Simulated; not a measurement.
Computed results, one entry a study.

```
BaAg2TeS (built on the sites of a database entry of BaAg2S2): from the cell to i
1.0
     4.50935    0.00000    0.00000
    -2.25467    3.90522    0.00000
     0.00000    0.00000    7.46077
Ba Ag S Te
1 2 1 1
Direct
  0.00000 0.00000 0.03045
  0.33333 0.66667 0.60752
  0.66667 0.33333 0.36551
  0.33333 0.66667 0.25593
  0.66667 0.33333 0.74059
# method: DFT PBEsol, scalar-relativistic, plane waves, PAW
# program: unnamed code
# settings of one run: cutoff 420 eV, 15×15×8 k-mesh, fixed occupations
# cost: 6 runs, 16 min in all on 4 threads of Intel Xeon 6975P-C (Granite Rapids), shared host (the runs of this entry)
# notes: The structure was built from a prototype and need not be the compound’s stable phase. In doubt: the program warns that the response may not be converged on this k-mesh (in some of the runs), which bears on the force constants and all frequencies. The program’s warnings: field response mesh resolution. Spin-orbit coupling is left out, which can matter for the heavy elements here. The starting cell was built on a prototype and not taken from a measurement, so the phase need not exist. With the macroscopic field of the longitudinal modes the top of the zone-centre spectrum lies at 232 cm⁻¹, against 211 cm⁻¹ without it. [rest of the remark cut]
# space group after relaxation (within 0.01 Å): P3m1
# volume per atom: 26.3 Å³
# gap on the k-mesh: 0.316 eV
# highest optical mode at the zone centre (no LO-TO term): 211 cm⁻¹
# top of the zone-centre spectrum with the field: 232 cm⁻¹
# lowest optical zone-centre mode: 33.7 cm⁻¹
# imaginary modes at Γ (the only wavevector solved): none
```

[Logs are printed without paths, hosts, clocks, repeated set-up lines and the standing remarks that a program may print on its own settings, such as how far it seeks lower states.]

[Hosts, paths, dates, database ids (printed as entryN), source tags and the programs' standing remarks are cut or masked in the printed files.]
